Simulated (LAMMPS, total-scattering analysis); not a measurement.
# Bridging oxygens and Qⁿ classes in the glass 82 SiO₂ – 14 BaO – 5 MgO

Viscosity, thermal expansion and resistance to water all depend on how well the silicate network of a glass hangs together. For a barium magnesium silicate, much of that connectivity follows from composition by counting bonds. We derive the count, apply it to a simulation cell, and ask which parts a melt-quench simulation really tests.

## Counting oxygens

Let the glass contain T network formers, here silicon, and N_O oxygens. Ba and Mg are treated as modifiers, so their bonds to oxygen do not enter. Let N_k be the number of oxygens bound to k formers. The first approximation is that every former has exactly four oxygen neighbours. Counting oxygens, and then former–oxygen bonds, gives

N₀ + N₁ + N₂ + N₃ = N_O

N₁ + 2N₂ + 3N₃ = 4T

Twice the first line less the second is

N₁ + 2N₀ − N₃ = 2N_O − 4T

The second approximation is that there are no free oxygens (N₀ = 0) and no triclusters (N₃ = 0). Then N₁ is the number of non-bridging oxygens, N₂ the number of bridging ones, and

N_NBO = 2N_O − 4T

Each SiO₂ brings two oxygens and each modifier oxide one. With M modifier oxide units, N_O = 2T + M, and therefore N_NBO = 2M: each BaO or MgO makes two non-bridging oxygens.

The tetrahedra have 4T corners, of which N_NBO do not bridge. The mean number of bridges on a tetrahedron is

n̄ = 4 − N_NBO/T

## Spreading the bridges over the tetrahedra

A Qⁿ tetrahedron has n bridging corners. The mean n̄ does not fix the shares of the classes, so a further assumption is needed.

**Random model.** If each corner bridges independently with probability p,

Qⁿ = C(4,n) pⁿ (1 − p)⁴⁻ⁿ

Since n C(4,n) = 4 C(3,n−1), the mean is

Σ n Qⁿ = 4p Σ C(3,n−1) pⁿ⁻¹ (1 − p)⁴⁻ⁿ = 4p [p + (1 − p)]³ = 4p

Hence p = n̄/4, and Q⁴ = p⁴.

**Two-class model.** If non-bridging oxygens avoid sharing a tetrahedron, only the classes next to n̄ occur. For n̄ between 3 and 4, Q³ + Q⁴ = 1 and 3Q³ + 4Q⁴ = n̄, so

Q⁴ = n̄ − 3

For any spread over the classes 0 to 4, subtracting 3 Σ Qⁿ = 3 from Σ n Qⁿ = n̄ gives

Q⁴ = (n̄ − 3) + Q² + 2Q¹ + 3Q⁰

The two-class value is thus the lowest Q⁴ that a given n̄ allows.

## The numbers for this glass

The rounded mole percentages add to slightly more than 100, so the atom counts of the cell are used instead.

| quantity | symbol | value | unit | origin |
| --- | --- | --- | --- | --- |
| atoms of Si in the cell | N_Si | 232 | – | from the composition of the simulated cell |
| atoms of O in the cell | N_O | 516 | – | from the composition of the simulated cell |
| share of free oxygens | f_0 | 0 | % | computed [1] |
| share of oxygens with three formers | f_3 | 0 | % | computed [1] |

[1] Computed: LAMMPS, classical molecular dynamics, Morse and Coulomb pair potential with partial charges (Pedone and co-workers, 2006).

The number of formers is T = N_Si = 232. The non-bridging oxygens number

N_NBO = 2 × 516 − 4 × 232 = 104

As a check, the cell holds M = 516 − 2 × 232 = 52 modifier oxide units, and 2M gives the same number. The bridging oxygens are then

N_BO = 516 − 104 = 412

The non-bridging share of all oxygens is

f_NBO = 100 × 104/516 = 20.2 %

The simulated shares of free oxygens and triclusters can be put into the general bond count, divided by N_O. Both are zero, so nothing changes:

f₁′ = 20.2 − 2 × 0 + 0 = 20.2 %

For the tetrahedra,

NBO/T = 104/232 = 0.448

n̄ = 4 − 0.448 = 3.55

p = 3.55/4 = 0.887 (a final 5 is dropped)

The two models give

Q⁴_rand = 100 × 0.887⁴ = 61.9 %

Q⁴_bin = 100 × (3.55 − 3) = 55.0 %

## Is the network rigid?

An atom with r bonds carries r/2 stretching constraints, since each bond is shared by two atoms, and 2r − 3 angular ones:

n_c = r/2 + (2r − 3)

This gives 7 for silicon and 2 for a bridging oxygen. A non-bridging oxygen has no bond angle, so its angular term is set to zero and only ½ remains. Averaged over silicon and oxygen,

n_c = (7 × 232 + 2 × 412 + 104/2)/(232 + 516) = (2448 + 52)/748 = 3.34

Three constraints balance the three degrees of freedom of an atom, so this count makes the network rigid. The verdict is not secure. The Si–O–Si angle is known to be soft and widely spread in silicates. Dropping that one constraint at every bridging oxygen lowers n_c to about 2.8, below the threshold. The constraints of the Ba and Mg ions are also left out.

## What the simulation shows

The reference is a glass quenched from the melt in classical molecular dynamics with a fitted pair potential. Bonds are counted by distance cutoffs at the first minimum of each pair function.

Oxygens by number of formers bound, simulated glass (computed: LAMMPS, classical molecular dynamics, Morse and Coulomb pair potential with partial charges (Pedone and co-workers, 2006)):

| formers bound | share (%) |
| --- | --- |
| 0 | 0 |
| 1 | 19.9 |
| 2 | 80.1 |
| 3 or more | 0 |

Qⁿ classes over all tetrahedra, simulated glass (computed: LAMMPS, classical molecular dynamics, Morse and Coulomb pair potential with partial charges (Pedone and co-workers, 2006)):

| n | share (%) |
| --- | --- |
| 0 | 0 |
| 1 | 0.400 |
| 2 | 5.20 |
| 3 | 32.8 |
| 4 | 61.5 |

| quantity | estimate | reference | unit | estimate less reference |
| --- | --- | --- | --- | --- |
| share of non-bridging oxygens | 20.2 | 19.9 (a) | % | +0.30 |
| the same with free oxygens and triclusters counted | 20.2 | 19.9 (a) | % | +0.30 |
| mean number of bridges | 3.55 | 3.55 (a) | – | 0 |
| share of Q4, random model | 61.9 | 61.5 (a) | % | +0.40 |
| share of Q4, two-class model | 55.0 | 61.5 (a) | % | −6.50 |

(a) Full calculation, as in [1].

The non-bridging share is overestimated by 0.30 percentage points, or one to two oxygens in the cell. With no free oxygens or triclusters, the bond count leaves one explanation: the simulated glass has slightly more than 4T silicon–oxygen bonds. The full calculation shows these extra bonds: about one silicon in the cell has a fifth oxygen neighbour inside the cutoff. The agreement in n̄ is largely the same test again, because n̄ follows from the same bond count.

The class shares test something new. The random model agrees with the simulated Q⁴ to within about one tetrahedron. The two-class model is 6.50 points too low, and the identity for Q⁴ shows why: the simulation contains Q² and Q¹ tetrahedra, which that model forbids. Their contribution, Q² + 2Q¹, is about 6 points; rounding in n̄ can account for the rest.

This supports a nearly random spread in the simulated glass, but does not establish it for a glass made in a furnace. Quenching at simulation rates freezes in the disorder of a hot melt. Slower cooling should allow more ordering and move Q⁴ towards the two-class value. Silica-rich barium and magnesium silicate melts also tend to unmix, which would gather Q⁴ tetrahedra in silica-rich regions and could raise their share. A cell of about 800 atoms is too small to show such regions.

So the simulation bears out the counting: about four oxygens in five bridge, and a tetrahedron has on average about three and a half bridges. The spread over classes needs the added assumption of randomness, which holds well for this rapidly quenched model.

## The input that limits the accuracy

For the simulated cell the atom counts are exact, and the limiting input is the assumed coordination number of silicon. Writing it as z, with free oxygens and triclusters still absent,

N_NBO = 2N_O − zT, so dN_NBO/dz = −T

Non-bridging oxygens are a small difference between two large numbers. A 1 % rise in z therefore removes about 9 % of them. For a melted glass the analysed composition matters as well: at fixed silicon content, N_NBO is proportional to the amount of modifier oxide.

Measured cost of a run of the study that this comes from (LAMMPS, dynamics of 33864 steps in all, Ba39Mg13Si232O516, 800 atoms): 1.9 min on 1 thread of Intel Xeon 6975P-C (Granite Rapids), shared host.
